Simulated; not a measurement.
# Calculated records

```cif
data_nbinse3
_symmetry_space_group_name_H-M 'Pm-3m'
_symmetry_Int_Tables_number 221
_cell_length_a 5.1035
_cell_length_b 5.1035
_cell_length_c 5.1035
_cell_angle_alpha 90.000
_cell_angle_beta 90.000
_cell_angle_gamma 90.000
_cell_volume 132.93
loop_
_atom_site_label
_atom_site_type_symbol
_atom_site_symmetry_multiplicity
_atom_site_Wyckoff_symbol
_atom_site_fract_x
_atom_site_fract_y
_atom_site_fract_z
_atom_site_occupancy
In1 In 1 a 0.00000 0.00000 0.00000 1
Nb1 Nb 1 b 0.50000 0.50000 0.50000 1
Se1 Se 3 c 0.50000 0.50000 0.00000 1
_calc_subject 'Lattice dynamics of NbInSe3 (model cell, started as cubic perovskite with Nb in the octahedra)'
_calc_method 'DFT PBE, scalar-relativistic, plane waves, PAW; PAW set soft_1'
_calc_program 'unnamed code'
_calc_settings_of_one_run 'cutoff 420 eV, 8×8×8 k-mesh, 2×2×2 q-mesh, Methfessel-Paxton occupations, smearing width 0.2 eV, PAW set soft 1'
_calc_cost '4 runs, 9 min in all on 4 threads of Arm Neoverse V2, shared host (the runs of this entry)'
_calc_notes 'The structure was built from a prototype and need not be the compound’s stable phase. The program’s warnings: vibrations at or below zero. With no gap, or one that is small against the smearing, the frequencies hang on the k mesh and the smearing, most of all near Kohn anomalies. The starting cell was built on a prototype and not taken from a measurement, so the phase need not exist. These are harmonic frequencies at zero temperature: anharmonic shifts, linewidths and thermal expansion are left out.'
_calc_space_group_after_relaxation_within_0p01_a 'Pm-3m'
_calc_volume_per_atom '26.6 Å³'
_calc_electronic_character 'no gap on this mesh'
_calc_highest_optical_mode_at_the_zone_centre_no_lo_to_term '198 cm⁻¹'
_calc_lowest_optical_zone_centre_mode '-32.7 cm⁻¹'
_calc_lowest_mode_on_the_q_mesh_acoustic_modes_at_gamma_apart '-139 cm⁻¹'
_calc_highest_frequency_on_the_path_or_at_a_solved_wavevector '270 cm⁻¹'
_calc_imaginary_modes_on_the_2x2x2_q_mesh 'yes'
```

[Logs are printed without paths, hosts, clocks, repeated set-up lines and the standing remarks that a program may print on its own settings, such as how far it seeks lower states.]

[Hosts, paths, dates, database ids (printed as entryN), source tags and the programs' standing remarks are cut or masked in the printed files.]
